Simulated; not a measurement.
# FeI2 monolayer: parallel and opposed starts, part 2 of 2

Wanted: the moments of FeI2 monolayer and the energy of each order that was tried.

Plane-wave spin-polarised DFT; first run at PBE with U = 4.5 eV on Fe d; each input names its own settings.

So far. Step 2 (Order 1, typed as ferro +): The run ends ferromagnetic, with moments up to 3.66 μB.

**3. Run 2 (antiferro q=(0,1/2,0) +−)**

Level of this step: PBE with U = 4.5 eV on Fe d; plane-wave spin-polarised DFT, collinear, PAW, self-consistent single point; PAW set soft_1.

Wavevectors q are in fractions of the reciprocal vectors of the first cell as typed.

Now an order with opposed moments, at the same cutoff and smearing.

The shells start from the occupation matrices of the lowest run so far, in the hope that the orders share one orbital state.

The cell is doubled to 6 atoms to hold this order.

Input file input.yaml:

```yaml
crystal:
  lattice:
    - [4.04, 0.0, 0.0]
    - [-4.04, 6.997486, 0.0]
    - [0.0, 0.0, 18.375]
  atoms:
    - { symbol: Fe, position: [0.0, 0.0, 0.5], spin: 4.0 }
    - { symbol: Fe, position: [0.0, 0.5, 0.5], spin: -4.0 }
    - { symbol: I, position: [0.666667, 0.1666665, 0.591837] }
    - { symbol: I, position: [0.666667, 0.6666665, 0.591837] }
    - { symbol: I, position: [0.333333, 0.3333335, 0.408163] }
    - { symbol: I, position: [0.333333, 0.8333335, 0.408163] }
magnetization:
  spin_polarized: true
kpoints:
  mp_grid: { grid: [6, 3, 1] }
hamiltonian:
  xc: pbe
  hubbard:
    occupation_matrices:
      a0_more:
        matrix:
          - [0.998, 0.0, 0.0, 0.0, 0.0]
          - [0.0, 0.9979, 0.0, -0.0001, 0.0]
          - [0.0, 0.0, 0.9979, -0.0002, -0.0001]
          - [0.0, -0.0001, -0.0002, 0.9975, -0.0002]
          - [0.0, 0.0, -0.0001, -0.0002, 0.9978]
      a0_less:
        matrix:
          - [0.0211, -0.0065, 0.0038, -0.002, 0.0034]
          - [-0.0065, 0.1851, 0.1314, 0.1817, 0.0612]
          - [0.0038, 0.1314, 0.3368, 0.2709, 0.1817]
          - [-0.002, 0.1817, 0.2709, 0.5688, 0.3041]
          - [0.0034, 0.0612, 0.1817, 0.3041, 0.2176]
    sites:
      - { site: 0, l: d, u_eff: 4.5, starting_ns: [{ spin: up, occupation_matrix: a0_more }, { spin: down, occupation_matrix: a0_less }] }
      - { site: 1, l: d, u_eff: 4.5, starting_ns: [{ spin: up, occupation_matrix: a0_less }, { spin: down, occupation_matrix: a0_more }] }
    projectors: ortho-atomic
  pseudopotentials: { kind: paw, paw: { folder: soft_1 } }
scf:
  occupations: { method: fermi_dirac, width: 0.1 }
  lower_state_search: "off"
checkpoint:
  write: ground.run
  compress: false
  write_wavefunctions: false
  write_every: 100000
```

Run with:

```sh
$ dft run input.yaml --threads 4 --pin off --max-ram 8192MiB --backend cpu --events-out ev --progress --plain --runs-dir out
```

Numbers of over 12 decimals in the logs are rounded to 6 here.

Output:

```text
[...]
Warning: crystal.symmetry: narrowed to the stabiliser of the occupation matrices — unitary ops 4 → 2, anti-unitary 4 → 2; lowered by the specified shells (site 0, l: d), (site 1, l: d); largest admitted image defect 4.4e-16, smallest excluded 6.1e-1 — at a splitting's scale: the group the occupation matrices' own texture admits
[...]
Crystal: 6 atoms, lattice volume = 519.458 Å³
Basis set: ecut = 420 eV, 10211 PW (Γ)
Bands: 65, of which v1, the nominal top of the filled ones, is band 50 counted from 1 (49 counted from 0)
Symmetry: 2 space group operations
k-points: 10 of 18
[...]
Starting moments: Σ|m| = 8 μB on 2 of 6 sites
[...]
SCF iter   7: F=—  HF=-39011.567100 eV  |F-HF|=—  |Δ(HF+E_count)|=   1.20e-2  Δρ=1.11e-4 (↑1.11e-4 ↓1.11e-4)  dr2=4.60e-5  dr2_m=4.52e-5  M=0.000 μB ∫|m|=7.769 μB  β_m=0.30  ethr=2.58e-7  ⟨swp⟩=2.5  Hψ=1146  notcnv=0  defer=29
[...]
spin-set hold released at iteration 7 (site moments contracting): the magnetisation degrees of freedom join the quasi-Newton model from the next iteration; the mixer history was flushed
SCF iter   8: F=—  HF=-39011.573099 eV  |F-HF|=—  |Δ(HF+E_count)|=   6.00e-3  Δρ=1.00e-4 (↑1.00e-4 ↓1.00e-4)  dr2=1.06e-5  dr2_m=4.33e-5  M=0.000 μB ∫|m|=7.769 μB  β_m=0.65  ethr=4.60e-8  ⟨swp⟩=2.9  Hψ=1164  notcnv=0  defer=29
[...]
SCF iter  40: F=—  HF=-39011.579497 eV  |F-HF|=—  |Δ(HF+E_count)|=   8.52e-6  Δρ=2.93e-6 (↑2.93e-6 ↓2.93e-6)  dr2=3.39e-8  dr2_m=1.91e-8  M=0.000 μB ∫|m|=7.762 μB  ethr=1.89e-11  ⟨swp⟩=1.0  Hψ=2661  notcnv=0
[...]
iteration 40: the SCF's residuals had fallen too slowly under its mixing. It goes on by minimising its free energy, and can end on another state than longer mixing would; under `scf.algorithm: density_mixing` no SCF does so, but by `scf.convergence.dm_fallback`
SCF iter  41: F=-39011.579497 eV  HF=-39011.579497 eV  |F-HF|=2.04e-8  |Δ(HF+E_count)|=   7.71e-7  Δρ=1.60e-6 (↑1.60e-6 ↓1.60e-6)  dr2=3.01e-8  dr2_m=5.72e-9  M=0.000 μB ∫|m|=7.762 μB  ethr=1.89e-11  ⟨swp⟩=15.3  Hψ=4501  notcnv=0
SCF iter  42: F=-39011.579497 eV  HF=-39011.579497 eV  |F-HF|=2.04e-8  |Δ(HF+E_count)|=  2.91e-11  Δρ=1.60e-6 (↑1.60e-6 ↓1.60e-6)  dr2=3.01e-8  dr2_m=5.72e-9  M=0.000 μB ∫|m|=7.762 μB  ethr=1.89e-11  ⟨swp⟩=2.0  Hψ=2706  notcnv=0
SCF 1 converged in 42 iterations: F = -39011.579497 eV  dr2 = 3.01e-8
[...]
SCF converged after 42 iterations
Stability not told: the SCF's own minimisation came to no verdict on its close; the lowest value that the minimisation read is 7.0e-3 (residual 2.2e-4): no lower mode is shown, and none is ruled out
Magnetization: 0.0000 μB (50.0000 up, 50.0000 down)
Absolute magnetization: 7.7591 μB (∫|ρ↑−ρ↓|, with the PAW one-centre terms)
[...]
Per-site moments (μB) at R_I (Å): [(3.656308, 1.187556), (-3.656308, 1.187556), (0.019222, 1.187556), (-0.019222, 1.187556), (-0.019222, 1.187556), (0.019222, 1.187556)]
Free energy (F): -39011.579497 eV
[...]
Internal energy: -39011.579468 eV  (E = F + TS)
E sigma→0 (E₀):  -39011.579483 eV
Entropy (-TS):   -0.000029 eV (-0.005 meV/atom)
Fermi energy:    -0.149353 eV
[...]
--- Specified on-site occupations, and those of the state reported ---
  electrons in the specified blocks: 12.6370 specified, 12.6437 found
  site 0 (l=d) ↓: largest change of an orbital's occupation 0.0591; electrons 1.3294 specified, 1.3304 found; spectral distance 0.0027
  site 1 (l=d) ↑: largest change of an orbital's occupation 0.0591; electrons 1.3294 specified, 1.3304 found; spectral distance 0.0027
[...]
--- Band table (eV; the first three rows and the last of 20) ---
  k-point 0 ↑: bands = [... 46 lower, -1.4647, -1.4278, -1.3373, -1.2692, 1.1383, 1.2383, 1.4495, 1.9862, ... 11 higher]
  k-point 1 ↑: bands = [... 46 lower, -2.1435, -1.9400, -1.7847, -1.2263, 1.1081, 1.2631, 1.4122, 2.3003, ... 11 higher]
  k-point 2 ↑: bands = [... 46 lower, -2.2511, -2.0445, -1.8091, -1.3322, 1.1470, 1.2243, 1.3907, 2.3089, ... 11 higher]
  k-point 9 ↓: bands = [... 46 lower, -2.6966, -2.4696, -2.0532, -1.6934, 1.0331, 1.2643, 1.5093, 2.2235, ... 11 higher]
Occupation matrices written to <dir>
```

Wall time 31 s (4 threads of Arm Neoverse V2, shared host); peak memory 1.6 GiB; 2 min of CPU time.

Site moment by atom:

| atom | site moment (μB) |
| --- | --- |
| Fe1 | 3.66 |
| Fe2 | -3.66 |
| I3 | 0.02 |
| I4 | -0.02 |
| I5 | -0.02 |
| I6 | 0.02 |

The run ends antiferromagnetic, with moments up to 3.66 μB, 0.216 meV an atom below the first run in free energy.

**4. Run 3 (ferro +)**

The density is converged from the given moments; the state reached depends on that start.

The same order again, its shells started from the orbital state of the lowest run.

Input file input.yaml:

```yaml
crystal:
  lattice:
    - [4.04, 0.0, 0.0]
    - [-2.02, 3.498743, 0.0]
    - [0.0, 0.0, 18.375]
  atoms:
    - { symbol: Fe, position: [0.0, 0.0, 0.5], spin: 4.0 }
    - { symbol: I, position: [0.666667, 0.333333, 0.591837] }
    - { symbol: I, position: [0.333333, 0.666667, 0.408163] }
magnetization:
  spin_polarized: true
kpoints:
  mp_grid: { grid: [6, 6, 1] }
hamiltonian:
  xc: pbe
  hubbard:
    occupation_matrices:
      a0_more:
        matrix:
          - [0.998, 0.0, 0.0, 0.0, 0.0]
          - [0.0, 0.9979, 0.0, -0.0002, 0.0]
          - [0.0, 0.0, 0.9979, -0.0002, -0.0001]
          - [0.0, -0.0002, -0.0002, 0.9975, -0.0002]
          - [0.0, 0.0, -0.0001, -0.0002, 0.9978]
      a0_less:
        matrix:
          - [0.0246, -0.0187, -0.0178, -0.0355, -0.0143]
          - [-0.0187, 0.1729, 0.1208, 0.172, 0.0485]
          - [-0.0178, 0.1208, 0.3454, 0.2834, 0.173]
          - [-0.0355, 0.172, 0.2834, 0.5916, 0.2905]
          - [-0.0143, 0.0485, 0.173, 0.2905, 0.1959]
    sites:
      - { site: 0, l: d, u_eff: 4.5, starting_ns: [{ spin: up, occupation_matrix: a0_more }, { spin: down, occupation_matrix: a0_less }] }
    projectors: ortho-atomic
  pseudopotentials: { kind: paw, paw: { folder: soft_1 } }
scf:
  occupations: { method: fermi_dirac, width: 0.1 }
  lower_state_search: "off"
checkpoint:
  write: ground.run
  compress: false
  write_wavefunctions: false
  write_every: 100000
```

Output:

```text
[...]
Crystal: 3 atoms, lattice volume = 259.729 Å³
Basis set: ecut = 420 eV, 5125 PW (Γ)
Bands: 33, of which v1, the nominal top of the filled ones, is band 25 counted from 1 (24 counted from 0)
Symmetry: 2 space group operations
k-points: 20 of 36
[...]
Starting moments: Σ|m| = 4 μB on 1 of 3 sites
[...]
Free energy (F): -19505.789076 eV
[...]
Internal energy: -19505.789042 eV  (E = F + TS)
E sigma→0 (E₀):  -19505.789059 eV
Entropy (-TS):   -0.000034 eV (-0.011 meV/atom)
Fermi energy:    -0.175115 eV
[...]
--- Specified on-site occupations, and those of the state reported ---
  electrons in the specified blocks: 6.3195 specified, 6.3211 found
[...]
Occupation matrices written to <dir>
[key lines of the parts left out:]
SCF converged after 15 iterations
Magnetization: 4.0000 μB (27.0000 up, 23.0000 down)
```

Run time: 6.7 s. Hardware: 4 threads; peak memory 0.67 GiB; 26 s of CPU time.

Site moment by atom:

```
atom  site moment (μB)
 Fe1              3.66
  I2              0.08
  I3              0.08
```

The run ends ferromagnetic, with moments up to 3.66 μB.

It ends on the same state as the earlier run of this order.

**5. The states side by side**

Lowest of the starts tried; no proof of the ground state. Ranking, by row:

```csv
typed order,final state,order kept,energy over the lowest (meV an atom),energy (meV a magnetic atom),largest moment (μB),net moment (μB a cell),atoms
"antiferro q=(0,1/2,0) +-",antiferromagnetic,yes,0,0,3.656,0,6
ferro +,ferromagnetic,yes,0.216,0.649,3.662,4,3
```

**6. Results**

| Property | Result |
| --- | --- |
| lowest state found | antiferromagnetic (typed antiferro q=(0,1/2,0) +−) |
| largest site moment in that state | 3.66 μB |
| net moment a cell in that state | 0 μB |
| next state | ferromagnetic, 0.649 meV a magnetic atom higher |

In words: Of the runs that finished, the antiferromagnetic state from the start «antiferro q=(0,1/2,0) +−» lies lowest, with moments up to 3.66 μB, 0.65 meV a magnetic atom below the next, a ferromagnetic state. The two lowest states lie so close that the mesh, the functional or spin–orbit coupling could swap them. The moments on Fe change by no more than 1 % between the orders, so they keep their size. A coupling run on the lowest state with moments reads a negative rotation (-4.5 meV a cell at q = (0.17, 0.33, 0.00) of its cell, a point of a coarse mesh), so another order, collinear or not, may lie lower; for orders in the ranking the self-consistent energies outweigh this reading.

To bear in mind: Only 2 distinct end states were reached, which is no proof of the ground state: further patterns and wavevectors are not in the ranking. The program's own search for lower states was off in the run that this rests on.

[Logs and program files are shortened in this print: banners, set-up blocks, solver, clock and traceback lines can be left out without a mark of their own.]

[Logs are printed without paths, hosts, clocks, repeated set-up lines and the standing remarks that a program may print on its own settings, such as how far it seeks lower states.]

[Hosts, paths, dates, database ids (printed as entryN), source tags and the programs' standing remarks are cut or masked in the printed files.]

[Where a cell is said to come from a database of computed structures, the database is the Materials Project.]
